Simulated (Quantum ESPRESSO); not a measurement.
# V2O3 (Karelianite): parallel and opposed starts

A self-consistent run ends on one state, which hangs on the start. Several orders of V2O3 (Karelianite) are started in Quantum ESPRESSO and their energies compared.

Method: LDA; plane waves with GBRV 1.5 LDA potentials, no spin-orbit coupling, in Quantum ESPRESSO 7.5.

### Step 1. Set-up

The structure is trigonal, space group R-3c (No. 167). Conventional cell: a = 4.952 Å, b = 4.952 Å, c = 14.002 Å, α = 90.00°, β = 90.00°, γ = 120.00°. Nearest to V lie 6 O at 1.96 to 2.06 Å. Nearest to O lie 4 V at 1.96 to 2.06 Å. Farther neighbours and most contacts between anions are not listed.

The cell comes from the Crystallography Open Database.

### Step 2. Run 1, typed as ferro ++++

The signs are those of the starting moments on the seeded atoms, the atoms that are given a moment.

File pw.in:

```
&CONTROL
  calculation = 'scf'
  prefix = 'pwscf'
  outdir = './tmp'
  pseudo_dir = './pseudo'
  disk_io = 'nowf'
/
&SYSTEM
  ibrav = 0
  celldm(1) = 8
  nat = 10
  ntyp = 2
  ecutwfc = 40
  ecutrho = 280
  nbnd = 62
  occupations = 'smearing'
  smearing = 'fd'
  degauss = 0.00367493
  nspin = 2
  starting_magnetization(1) = 0.1538
  starting_magnetization(2) = 0
/
&ELECTRONS
  conv_thr = 2d-08
  electron_maxstep = 150
  mixing_beta = 0.3
/
ATOMIC_SPECIES
V      50.9415 v_lda_v1.4.uspp.F.UPF
O      15.9990 o_lda_v1.2.uspp.F.UPF
CELL_PARAMETERS alat
   0.5848702355717    0.3376749879451    1.1024977165342
  -0.5848702355717    0.3376749879451    1.1024977165342
   0.0000000000000   -0.6753499758902    1.1024977165342
ATOMIC_POSITIONS crystal
V       0.3463000000    0.3463000000    0.3463000000
V       0.1537000000    0.1537000000    0.1537000000
V       0.6537000000    0.6537000000    0.6537000000
V       0.8463000000    0.8463000000    0.8463000000
O       0.5650000000    0.9350000000    0.2500000000
O       0.2500000000    0.5650000000    0.9350000000
O       0.9350000000    0.2500000000    0.5650000000
O       0.4350000000    0.0650000000    0.7500000000
O       0.7500000000    0.4350000000    0.0650000000
O       0.0650000000    0.7500000000    0.4350000000
K_POINTS automatic
6 6 6 0 0 0
```

Started as:

```
$ OMP_NUM_THREADS=1 mpirun -n 4 pw.x -nk 4 -in pw.in > pw.out
```

The program printed:

```text
Program PWSCF v.7.5 starts

     Message from routine setup:
     using ibrav=0 with symmetry is DISCOURAGED, use correct ibrav instead

     K-points division:     npool     =       4
     Subspace diagonalization in iterative solution of the eigenvalue problem:

     G-vector sticks info
     --------------------
     sticks:   dense  smooth     PW     G-vecs:    dense   smooth      PW
     Sum        1917    1091    339                52895    22817    3895

     Using Slab Decomposition

     bravais-lattice index     =            0
     lattice parameter (alat)  =       8.0000  a.u.
     unit-cell volume          =     668.8940 (a.u.)^3
     number of atoms/cell      =           10
     number of atomic types    =            2
     number of electrons       =        88.00
     number of Kohn-Sham states=           62
     kinetic-energy cutoff     =      40.0000  Ry
     charge density cutoff     =     280.0000  Ry
     scf convergence threshold =      2.0E-08
     mixing beta               =       0.3000
     number of iterations used =            8  plain     mixing
     Exchange-correlation= SLA  PZ   NOGX NOGC
                           (   1   1   0   0   0   0   0)

     celldm(1)=   8.000000  celldm(2)=   0.000000  celldm(3)=   0.000000
     celldm(4)=   0.000000  celldm(5)=   0.000000  celldm(6)=   0.000000

     crystal axes: (cart. coord. in units of alat)
               a(1) = (   0.584870   0.337675   1.102498 )
               a(2) = (  -0.584870   0.337675   1.102498 )
               a(3) = (   0.000000  -0.675350   1.102498 )

     reciprocal axes: (cart. coord. in units 2 pi/alat)
               b(1) = (  0.854890  0.493571  0.302344 )
               b(2) = ( -0.854890  0.493571  0.302344 )
               b(3) = (  0.000000 -0.987143  0.302344 )

     PseudoPot. # 1 for V  read from file:
     v_lda_v1.4.uspp.F.UPF
     Pseudo is Ultrasoft + core correction, Zval = 13.0
     Generated by new atomic code, or converted to UPF format
     Using radial grid of  853 points,  6 beta functions with:
                l(1) =   0
                l(2) =   0
                l(3) =   1
                l(4) =   1
                l(5) =   2
                l(6) =   2
     Q(r) pseudized with  8 coefficients,  rinner =    1.100   1.100   1.100
                                                       1.100   1.100

     PseudoPot. # 2 for O  read from file:
     o_lda_v1.2.uspp.F.UPF
     Pseudo is Ultrasoft + core correction, Zval =  6.0
     Generated by new atomic code, or converted to UPF format
     Using radial grid of  737 points,  5 beta functions with:
                l(1) =   0
                l(2) =   0
                l(3) =   1
                l(4) =   1
                l(5) =   2
     Q(r) pseudized with  8 coefficients,  rinner =    0.900   0.900   0.900
                                                       0.900   0.900

     atomic species   valence    mass     pseudopotential
     V                13.00    50.94150     V ( 1.00)
     O                 6.00    15.99900     O ( 1.00)

     Starting magnetic structure
     atomic species   magnetization
     V               0.154
     O               0.000

     12 Sym. Ops., with inversion, found ( 6 have fractional translation)

   Cartesian axes

     site n.     atom                  positions (alat units)
         1        V      tau(   1) = (   0.0000000  -0.0000000   1.1453849  )
         2        V      tau(   2) = (  -0.0000000  -0.0000000   0.5083617  )
         3        V      tau(   3) = (  -0.0000000  -0.0000000   2.1621083  )
         4        V      tau(   4) = (   0.0000000   0.0000000   2.7991315  )
         5        O      tau(   5) = (  -0.2164020   0.3376750   1.9293710  )
         6        O      tau(   6) = (  -0.1842341  -0.3562471   1.9293710  )
         7        O      tau(   7) = (   0.4006361   0.0185721   1.9293710  )
         8        O      tau(   8) = (   0.2164020  -0.3376750   1.3781221  )
         9        O      tau(   9) = (   0.1842341   0.3562471   1.3781221  )
        10        O      tau(  10) = (  -0.4006361  -0.0185721   1.3781221  )

     number of k points=    32  Fermi-Dirac smearing, width (Ry)=  0.0037
                       cart. coord. in units 2pi/alat
        k(    1) = (   0.0000000   0.0000000   0.0000000), wk =   0.0046296
        k(    2) = (   0.0000000  -0.1645238   0.0503906), wk =   0.0277778
        k(    3) = (   0.0000000  -0.3290475   0.1007813), wk =   0.0277778
        k(    4) = (   0.0000000   0.4935713  -0.1511719), wk =   0.0138889
        k(    5) = (  -0.1424817  -0.0822619   0.1007813), wk =   0.0277778
        [... 27 further k-points ...]

     Dense  grid:    52895 G-vectors     FFT dimensions: (  60,  60,  60)

     Smooth grid:    22817 G-vectors     FFT dimensions: (  48,  48,  48)

     Check: negative core charge=   -0.000004
     Generating pointlists ...
     new r_m :   0.1913 (alat units)  1.5302 (a.u.) for type    1
     new r_m :   0.1913 (alat units)  1.5302 (a.u.) for type    2

     Initial potential from superposition of free atoms

     starting charge      87.9959, renormalised to      88.0000

     negative rho (up, down):  3.688E-05 2.385E-05
     Starting wfcs are   64 randomized atomic wfcs

     Self-consistent Calculation

     iteration #  1     ecut=    40.00 Ry     beta= 0.30
     Davidson diagonalization with overlap
     ethr =  1.00E-02,  avg # of iterations =  3.8

     negative rho (up, down):  0.000E+00 1.658E-03

     total energy              =    -774.27823298 Ry
     estimated scf accuracy    <       2.64413223 Ry

     total magnetization       =     5.08 Bohr mag/cell
     absolute magnetization    =     5.16 Bohr mag/cell

     iteration #  2     ecut=    40.00 Ry     beta= 0.30
     Davidson diagonalization with overlap
     ethr =  3.00E-03,  avg # of iterations =  2.2

     negative rho (up, down):  0.000E+00 2.304E-03

     total energy              =    -774.81309543 Ry
     estimated scf accuracy    <       0.32268275 Ry

     total magnetization       =     5.52 Bohr mag/cell
     absolute magnetization    =     5.89 Bohr mag/cell

     iteration #  3     ecut=    40.00 Ry     beta= 0.30
     Davidson diagonalization with overlap
     ethr =  3.67E-04,  avg # of iterations =  2.1

     negative rho (up, down):  0.000E+00 3.694E-03

     total energy              =    -774.86674081 Ry
     estimated scf accuracy    <       0.05492550 Ry

     total magnetization       =     5.12 Bohr mag/cell
     absolute magnetization    =     5.37 Bohr mag/cell

     [... further iterations left out ...]

     iteration # 10     ecut=    40.00 Ry     beta= 0.30
     Davidson diagonalization with overlap
     ethr =  5.04E-09,  avg # of iterations =  1.5

     negative rho (up, down):  0.000E+00 4.163E-03

     total energy              =    -774.87744620 Ry
     estimated scf accuracy    <       0.00000078 Ry

     total magnetization       =     4.40 Bohr mag/cell
     absolute magnetization    =     4.51 Bohr mag/cell

     iteration # 11     ecut=    40.00 Ry     beta= 0.30
     Davidson diagonalization with overlap
     ethr =  8.85E-10,  avg # of iterations =  2.0

     negative rho (up, down):  0.000E+00 4.159E-03

     total energy              =    -774.87744638 Ry
     estimated scf accuracy    <       0.00000009 Ry

     total magnetization       =     4.40 Bohr mag/cell
     absolute magnetization    =     4.51 Bohr mag/cell

     iteration # 12     ecut=    40.00 Ry     beta= 0.30
     Davidson diagonalization with overlap
     ethr =  1.07E-10,  avg # of iterations =  2.5

     negative rho (up, down):  0.000E+00 4.161E-03

     total energy              =    -774.87744643 Ry
     estimated scf accuracy    <       0.00000009 Ry

     total magnetization       =     4.40 Bohr mag/cell
     absolute magnetization    =     4.50 Bohr mag/cell

     iteration # 13     ecut=    40.00 Ry     beta= 0.30
     Davidson diagonalization with overlap
     ethr =  9.78E-11,  avg # of iterations =  2.0

     negative rho (up, down):  0.000E+00 4.161E-03

     Magnetic moment per site  (integrated on atomic sphere of radius R)
     atom   1 (R=0.191)  charge=  9.7320  magn=  0.8303
     atom   2 (R=0.191)  charge=  9.7320  magn=  0.8303
     atom   3 (R=0.191)  charge=  9.7320  magn=  0.8303
     atom   4 (R=0.191)  charge=  9.7320  magn=  0.8303
     atom   5 (R=0.191)  charge=  5.4195  magn=  0.0012
     atom   6 (R=0.191)  charge=  5.4195  magn=  0.0012
     atom   7 (R=0.191)  charge=  5.4195  magn=  0.0012
     atom   8 (R=0.191)  charge=  5.4195  magn=  0.0012
     atom   9 (R=0.191)  charge=  5.4195  magn=  0.0012
     atom  10 (R=0.191)  charge=  5.4195  magn=  0.0012

     End of self-consistent calculation

     [... lines left out ...]
     the Fermi energy is    13.0309 ev

!    total energy              =    -774.87744645 Ry
     estimated scf accuracy    <          1.8E-09 Ry
     smearing contrib. (-TS)   =      -0.00294512 Ry
     internal energy E=F+TS    =    -774.87450134 Ry

     The total energy is F=E-TS. E is the sum of the following terms:
     one-electron contribution =    -274.85703313 Ry
     hartree contribution      =     182.71781147 Ry
     xc contribution           =    -120.74770423 Ry
     ewald contribution        =    -561.98757545 Ry

     total magnetization       =     4.40 Bohr mag/cell
     absolute magnetization    =     4.51 Bohr mag/cell

     convergence has been achieved in  13 iterations

=------------------------------------------------------------------------------=
   JOB DONE.
=------------------------------------------------------------------------------=
```

It took 88 s on 4 MPI ranks of Arm Neoverse V2, shared host; peak memory 0.68 GiB; 5.9 min of CPU time.

Spin moment in the atom's sphere by atom:

```csv
atom,spin moment in the atom's sphere (μB)
V1,0.830
V2,0.830
V3,0.830
V4,0.830
O5,0.001
O6,0.001
O7,0.001
O8,0.001
O9,0.001
O10,0.001
```

This step gave:

| Quantity | Value |
| --- | --- |
| smearing term TS | 0.04007 eV |
| magnetization | 4.401 μB |
| absolute magnetization | 4.505 μB |
| final state | ferromagnetic |

(Part 1 of 2 ends here.)

[Logs and program files are shortened in this print: banners, set-up blocks, solver, clock and traceback lines can be left out without a mark of their own.]

[Logs are printed without paths, hosts, clocks, repeated set-up lines and the standing remarks that a program may print on its own settings, such as how far it seeks lower states.]

[Hosts, paths, dates, database ids (printed as entryN), source tags and the programs' standing remarks are cut or masked in the printed files.]

[Where a cell is said to come from a database of computed structures, the database is the Materials Project.]
